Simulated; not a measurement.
# Br on W(110), ontop start, 2x2 cell: work function, bands and core levels, part 3 of 4

Aim: how the adsorbate changes the work function, the valence spectrum and the core levels in Br on W(110), ontop start, 2x2 cell. Spin–orbit coupling is left out of the bands throughout.

DFT, PBE, plane-wave PAW, scalar-relativistic; PAW set soft_1 (the session's first sound run).

So far, work function, upper face (eV): step 2 (the clean face) 4.85; step 3 (relaxation) 5.04.

**4. Bands by layer (continued)**

Peaks of A(k,E) at the labelled points: for each region the eleven nearest the zero at most, each over 6 % of that point's highest, less those above the energy where the solved bands run out; weight and spread sum the levels within three half widths or 0.3 eV, so near peaks share levels. Peaks of the spectral function, the first 40 of 141 rows:

```
point  weight on  E (eV)  A (1/eV)  weight near the peak  rms spread of levels (eV)
(½,0)      total   -5.84     3.302                 2.004                      0.044
(½,0)      total    -4.7     3.001                 1.987                      0.118
(½,0)      total   -4.02     1.211                 0.728                      0.263
(½,0)      total   -3.32     4.236                 3.706                      0.221
(½,0)      total   -2.92     2.753                 4.069                      0.328
(½,0)      total   -1.26     2.814                  1.94                       0.13
(½,0)      total    0.72     2.603                 2.059                      0.172
(½,0)        top   -5.82     0.214                 0.119                       0.13
(½,0)        top   -4.74      0.59                 0.427                      0.177
(½,0)        top   -4.04     0.537                 0.477                      0.298
(½,0)        top    -3.4     0.879                  0.77                      0.235
(½,0)        top    -2.9     0.527                 0.801                      0.375
(½,0)        top   -1.28     0.454                 0.321                      0.173
(½,0)        top    0.84     0.713                 0.643                      0.184
(½,0)     middle   -5.84     1.887                 1.166                      0.032
(½,0)     middle    -4.7     0.854                 0.544                      0.116
(½,0)     middle   -3.36     1.591                  1.33                      0.211
(½,0)     middle    -1.3     1.232                  0.86                       0.12
(½,0)     middle   -0.12     0.165                  0.04                      0.283
(½,0)     middle    0.74     0.634                 0.492                      0.178
(½,0)     bottom   -5.82     1.204                 0.718                       0.03
(½,0)     bottom   -4.68     1.576                 1.015                       0.08
(½,0)     bottom    -3.3     1.845                 1.607                      0.201
(½,0)     bottom   -2.92     1.369                  1.83                      0.284
(½,0)     bottom   -1.24     1.149                 0.752                      0.103
(½,0)     bottom     0.7     1.276                 0.923                      0.157
    Γ      total   -7.62     1.659                 0.989                          0
    Γ      total   -6.18     2.726                 1.991                      0.095
    Γ      total   -4.02      0.79                 0.371                      0.193
    Γ      total   -3.36     2.086                 1.179                      0.098
    Γ      total    -2.7     2.142                 1.161                       0.13
    Γ      total   -1.38     4.752                   5.1                      0.304
    Γ      total   -0.88     3.116                 4.204                      0.291
    Γ      total   -0.14     1.831                 2.159                      0.438
    Γ      total    0.64     2.213                 1.937                      0.227
    Γ        top   -4.88     0.155                 0.068                      0.125
    Γ        top   -4.04     0.507                 0.342                      0.207
    Γ        top   -3.36     0.393                 0.243                      0.183
    Γ        top   -2.68     0.506                 0.351                      0.227
    Γ        top   -1.82     0.684                 0.735                      0.312
```

The DOS has structure finer than the step of the table below, so its rows give means over 1 eV, whole bins alone (the curve runs from -17.1 to 1.43 eV). Peaks (eV: height): total -15.1: 6.96, -5.8: 12.3, -4.5: 19.1, -3.2: 23.9; W 5d -4.5: 15.0, -3.2: 21.0; W 6s -5.8: 4.97, -5.0: 3.36, -1.5: 1.73, -0.2: 1.40; Br 4p -3.5: 3.98; W 6p* -1.5: 0.940, 0.6: 1.22.

* holds the states left over by the projection beside any projected weight of its own. The DOS by E, zero at the Fermi level; means over each step; values in states/eV/cell:

```
E (eV)    total     W 5d    W 6s    Br 4p    W 6p*    Br 4s
   -16  0.00104   3.2e-5  3.7e-5        0   1.8e-6   9.7e-4
   -15     2.00   0.0610  0.0707  0.00284  0.00343     1.86
   -14        0        0       0        0        0        0
   -13        0        0       0        0        0        0
   -12        0        0       0        0        0        0
   -11        0        0       0        0        0        0
   -10        0        0       0        0        0        0
    -9    0.459  0.00354   0.447   5.9e-4  0.00772   9.6e-4
    -8    0.977   0.0355   0.910  0.00231   0.0264  0.00199
    -7     2.13    0.242    1.80   0.0129   0.0688  0.00587
    -6     6.77     3.36    3.18   0.0726    0.142   0.0128
    -5     12.8     9.20    3.00    0.380    0.238   0.0238
    -4     14.9     11.3    1.38     1.94    0.280   0.0175
    -3     21.9     19.2   0.528     1.73    0.486   4.2e-4
    -2     20.9     18.1    1.34    0.622    0.835  0.00123
    -1     14.4     12.0    1.37    0.336    0.701  0.00265
     0     12.3     9.82    1.10    0.315     1.02  0.00293
```

This run's widths, added to any smearing of the DOS itself: Gaussian 0.15 eV, Lorentzian 0.2 eV plus 0.08 an eV of depth. Table of intensity by binding energy, zero at the Fermi level; values in % of the maximum within 13 eV:

```
binding energy (eV)  21.2 eV  100 eV  1486.7 eV  2150 eV  5950 eV
                 -1     2.88    3.00       2.92     2.93     2.99
                  0     29.0    30.3       29.5     29.6     30.4
                  1     63.8    66.7       64.6     64.8     66.1
                  2     93.0    94.5       94.0     94.2     94.9
                  3     99.8    99.2       99.3     99.0     98.2
                  4     70.4    74.2       68.1     67.3     67.3
                  5     46.5    48.2       48.7     49.0     52.0
                  6     19.4    20.9       21.9     22.3     25.9
                  7     5.00    6.17       6.52     6.76     9.04
                  8     2.17    2.92       3.07     3.21     4.55
                  9     1.22    1.74       1.71     1.79     2.48
                 10    0.800    1.21       1.03     1.04     1.28
                 11    0.578    1.12      0.807    0.815    0.989
                 12        -    1.32      0.775    0.781    0.986
                 13        -    2.13      0.995     1.00     1.35
                 14        -    5.40       2.11     2.12     3.07
                 15        -    16.7       6.10     6.13     9.13
                 16        -    6.98       2.62     2.63     3.87
                 17        -    2.31      0.935    0.939     1.34
```

Maxima picked by a test of local sharpness, so broad peaks and shoulders can be missing; peaks within 0.45 eV of a curve's cut are left out. Valence peaks, by row:

```
photon energy (eV)  binding energy (eV)  height (% of the maximum within 13 eV)  main shell  its share (%)
              21.2                 3.05                                     100        W 5d          88.93
              21.2                  2.6                                   99.41        W 5d          92.57
               100                 15.1                                   17.09       Br 4s           96.7
               100                 3.15                                     100        W 5d          85.06
               100                 2.55                                   99.36        W 5d          91.09
              1487                 15.1                                   6.237       Br 4s          92.65
              1487                  2.6                                     100        W 5d          94.07
              2150                 15.1                                   6.266       Br 4s          92.68
              2150                  2.6                                     100        W 5d           94.6
              5950                 15.1                                   9.333       Br 4s          94.54
              5950                 2.55                                     100        W 5d           93.9
```

The planar mean, electrostatic potential oscillates, so the rows of the table below give means over windows of 2.29 Å about each position, cut where the curve ends. Its maxima inside the range that stand out by 2 % of the span (Å: eV): 8.6: -2.63, 10.9: -2.70, 13.1: -3.24, 15.9: 2.75. Its minima: 7.6: -18.1, 9.7: -18.7, 12.0: -18.7, 14.2: -18.0, 16.9: -0.515.

From the Fermi level. The planar mean, electrostatic potential by z; means over each step:

z (Å), planar mean, electrostatic potential (eV) and a bar from the least value:
```
     1.15        4.9 ##############################
     3.44        4.9 ##############################
     5.72        2.1 #########################
     8.02      -11.1 #
    10.30      -11.3 #
    12.59      -11.7 
    14.88       -8.0 #######
    17.18        2.0 ########################
    19.46        5.0 ##############################
    21.75        5.0 ##############################
    24.04        5.0 ##############################
```

Shapes are the site's partial DOS without matrix elements, which overweights lines from ligand s bands. The intensity by emission energy less the core level's binding energy, zero at the Fermi level; read off at these points; values in % of the unpolarised maximum:

```
emission energy less the core level's binding energy (eV)  Br K-beta valence  Br K-beta valence, E along x  Br K-beta valence, E along y  Br K-beta valence, E along z  Br L3-N1  W L-beta5
                                                    -17.0               1.39                          1.33                          1.32                          1.52      27.6       4.29
                                                    -16.0               1.64                          1.55                          1.53                          1.83      63.8       4.97
                                                    -15.0               1.93                          1.81                          1.80                          2.18      99.1       5.82
                                                    -14.0               2.29                          2.15                          2.14                          2.57      53.4       6.88
                                                    -13.0               2.77                          2.60                          2.59                          3.11      23.6       8.26
                                                    -12.0               3.44                          3.20                          3.20                          3.91      12.3       10.1
                                                    -11.0               4.40                          4.04                          4.05                          5.11      7.49       12.7
                                                    -10.0               5.85                          5.25                          5.29                          6.99      5.08       16.3
                                                     -9.0               8.15                          7.10                          7.20                          10.1      3.82       21.6
                                                     -8.0               12.1                          10.1                          10.3                          15.8      3.24       29.5
                                                     -7.0               19.4                          15.5                          16.0                          26.6      3.20       41.0
                                                     -6.0               33.5                          26.1                          27.2                          47.3      3.67       56.4
                                                     -5.0               59.5                          48.7                          51.1                          78.7      4.25       74.0
                                                     -4.0               92.4                          90.0                          91.6                          95.7      3.50       89.7
                                                     -3.5               99.9                           107                           106                          86.5      2.58       95.5
                                                     -3.3               99.4                           109                           108                          80.4      2.24       97.2
                                                     -3.2               98.5                           110                           108                          77.2      2.10       98.0
                                                     -3.0               95.4                           109                           107                          70.5      1.85       99.1
                                                     -2.0               69.2                          83.0                          80.8                          43.5      1.33       97.7
                                                     -1.0               45.8                          58.4                          51.1                          27.5      1.19       84.9
                                                      0.0               28.7                          38.1                          30.5                          16.8     0.903       65.6
                                                      1.0               16.5                          21.2                          17.5                          10.4     0.646       46.9
```

Sums over each group's atoms; left-over states aren't shared out by site. Site centres, by row:

```
       group  element  shell  occupied states  centre of occupied part (eV)  centre up to the window's top (eV)
   adsorbate       Br     4s            1.929                        -14.75                              -14.71
   adsorbate       Br     4p            5.262                        -3.239                              -3.017
     layer 1        W     6s            3.754                        -4.507                                  -4
     layer 1        W     5d            19.47                         -2.59                              -1.855
     layer 2        W     6s            3.446                        -5.464                              -5.083
     layer 2        W     5d            19.54                        -3.201                              -2.493
     layer 3        W     6s            3.481                        -5.416                              -5.054
     layer 3        W     5d            19.54                        -3.167                              -2.444
other layers        W     6s            3.973                        -3.927                              -3.519
other layers        W     5d            19.34                        -2.352                              -1.649
```

Window up to 1.4 eV. Shell moments, by row:

```
element  shell  occupied states an atom  centre of occupied part (eV)  rms width of occupied part (eV)  centre up to the window's top (eV)  rms width up to the window's top (eV)
     Br     4s                    1.929                        -14.75                            1.908                              -14.71                                  2.057
     Br     4p                    5.262                        -3.239                            1.169                              -3.017                                  1.447
      W     6s                   0.9159                        -4.791                             2.38                              -4.363                                   2.72
      W    6p*                    0.203                        -2.418                            1.851                              -1.464                                  2.111
      W     5d                    4.868                        -2.829                            1.548                              -2.101                                  2.017
```

The spectra weight each projected shell by its atomic cross section (Dirac–Hartree–Slater) and angular factor, for unpolarised light with the analyser at 60° from the beam. Broadening, on top of any smearing of the DOS itself: a Gaussian of 0.15 eV and a Lorentzian of 0.2 eV plus 0.08 times the binding energy (full widths), Fermi edge at 300 K. Each atom is damped by exp[−depth/(λ cos θ)], θ = 45° from the normal, λ from the universal curve. Curves are cut 10 eV under the photon energy, above any shell that the free atom's threshold puts out of reach, or at the lower edge of the window: 11.2 eV at 21.2 eV, 17.1 eV at 100 eV, 17.1 eV at 1486.7 eV, 17.1 eV at 2150 eV and 17.1 eV at 5950 eV. A star in tables and legends marks shells that hold the states left over by the projection (2.1 % of the filled ones), a stand-in for orbitals that the files don't project on. Dipole terms alone, which is rough above 3 keV; no background, satellites or final-state effects.

How the area divides among the shells (%):

```
shell  21.2 eV  100 eV  1486.7 eV  2150 eV  5950 eV
Br 4s      0.0     7.7        2.9      2.9      4.2
Br 4p      8.3     8.5        5.4      4.6      3.5
 W 6s      0.1     1.8        2.9      3.4      7.4
 W 5d     91.4    81.8       88.6     88.9     84.3
```

Regions along c: top from 13.9 to 20.9 Å, middle from 10.3 to 13.9 Å, bottom from 3.5 to 10.3 Å. The top region's edge passes close to a layer, so the weights are only a guide.

The largest force component on a free atom is 0.019 eV/Å, so the atoms are at rest for these settings too. At the Fermi level the DOS is 11.75 states/eV a cell, and on the broadened curves W 5d holds 79 % of the total there.

**5. Z+1 stand-in on atom 2**

System of this step: ReW15Br. The cell holds 17 atoms: 1 Br, 1 Re and 15 W. Cell: a = 6.340 Å, b = 5.491 Å, c = 24.275 Å, α = 90.0°, β = 90.0°, γ = 54.7°. It derives from W. Regions: ad, 1 atom (1 Br); L1, 4 atoms (1 Re and 3 W); L2, 4 atoms (4 W); L3, 4 atoms (4 W); rest, 4 atoms (4 W). Vacuum lies along c.

An atom with a screened core hole acts much like the next element, so total energies with that element on different sites give core-level shifts.

input.yaml

```yaml
crystal:
  lattice:
    - [6.34, 0.0, 0.0]
    - [3.17, 4.4830569927, 0.0]
    - [0.0, 0.0, 24.2745854891]
  atoms:
    - { symbol: Br, position: [0.0017010875, 0.0, 0.694263797] }
    - { symbol: Re, position: [2.45051e-05, 0.0, 0.5919058048] }
    - { symbol: W, position: [0.5000755822, 0.0, 0.5822746421] }
    - { symbol: W, position: [7.31215e-05, 0.5000745834, 0.5833440799] }
    - { symbol: W, position: [0.5001477049, 0.4999254166, 0.5833440799] }
    - { symbol: W, position: [0.7532819226, 0.4934497321, 0.4951984921] }
    - { symbol: W, position: [0.2467316547, 0.5065502679, 0.4951984921] }
    - { symbol: W, position: [0.7491491895, 0.0, 0.4940894916] }
    - { symbol: W, position: [0.2507880748, 0.0, 0.4940960159] }
    - { symbol: W, position: [0.0, 0.0, 0.401305658] }
    - { symbol: W, position: [0.5, 0.0, 0.401305658] }
    - { symbol: W, position: [0.0, 0.5, 0.401305658] }
    - { symbol: W, position: [0.5, 0.5, 0.401305658] }
    - { symbol: W, position: [0.75, 0.5, 0.308965111] }
    - { symbol: W, position: [0.25, 0.5, 0.308965111] }
    - { symbol: W, position: [0.75, 0.0, 0.308965111] }
    - { symbol: W, position: [0.25, 0.0, 0.308965111] }
kpoints:
  mp_grid: { grid: [8, 8, 1] }
scf:
  occupations: { method: fermi_dirac, width: 0.05 }
  n_extra_bands: 16
hamiltonian:
  xc: pbe
  pseudopotentials: { kind: paw, paw: { folder: soft_1 } }
output:
  forces: true
  write_potential: true
  volumetric_format: []
efield:
  axis: 3
  dipole_correction: true
```

The run is started by

```bash
> dft run input.yaml --threads 8 --pin off --max-ram 40960MiB --backend cuda --events-out ev --progress --plain --runs-dir out
```

Numbers of over 12 decimals in the logs are rounded to 6 here.

The log of the run:

```text
[...]
Crystal: 17 atoms, lattice volume = 689.946 Å³
Basis set: ecut = 420 eV, 13505 PW (Γ), exchange–correlation on 90×80×360 points (8 copies of the dense FFT grid, shifted against one another)
Bands: 132, of which v1, the nominal top of the filled ones, is band 116 counted from 1 (115 counted from 0)
Symmetry: 2 space group operations
[...]
k-points: 21 of 64 (time reversal used)
[...]
SCF iter   1: F=—  HF=-169437.974765 eV  |F-HF|=—  |Δ(HF+E_count)|=         —  Δρ=4.23e-2  dr2=5.79e1  ethr=3.10e-3  p=0.000 e·Å  D=3.78e-8 V/Å  ΔV_dip=-0.00 eV  dr2_dipole=1.61e0  V_vac-E_F(+/−)=6.87/6.87 eV  ⟨swp⟩=10.1  Hψ=14034  notcnv=0
[...]
SCF iter   5: F=—  HF=-169431.263973 eV  |F-HF|=—  |Δ(HF+E_count)|=   7.36e-4  Δρ=6.50e-4  dr2=6.77e-3  ethr=2.60e-5  p=-0.020 e·Å  D=-5.35e-3 V/Å  ΔV_dip=0.13 eV  dr2_dipole=1.58e-3  V_vac-E_F(+/−)=5.20/5.07 eV  ⟨swp⟩=2.8  Hψ=4940  notcnv=0  defer=28
[...]
SCF 1 converged in 11 iterations: F = -169431.263189 eV  dr2 = 2.99e-8
[...]
SCF converged after 11 iterations
[...]
```

The job ended after 4.1 s (1 × NVIDIA GB200 with 8 threads of Arm Neoverse V2, shared host; peak memory 1.5 GiB; 9.7 s of CPU time).

This run has no spin polarisation, although Re can carry a moment.

Numbers from this step:

```yaml
free_energy: -169431.2632 eV
energy_at_zero_smearing: -169431.2100 eV
smearing_term_ts: 0.1064 eV
fermi_energy: 5.527 eV
```

[end of part 3 of 4]

[Logs are printed without paths, hosts, clocks, repeated set-up lines and the standing remarks that a program may print on its own settings, such as how far it seeks lower states.]

[Hosts, paths, dates, database ids (printed as entryN), source tags and the programs' standing remarks are cut or masked in the printed files.]

[Maps of the electrostatic potential energy from the program leave out the sawtooth potential of an applied field or a dipole correction, so their vacuum need not be flat; work functions include it.]
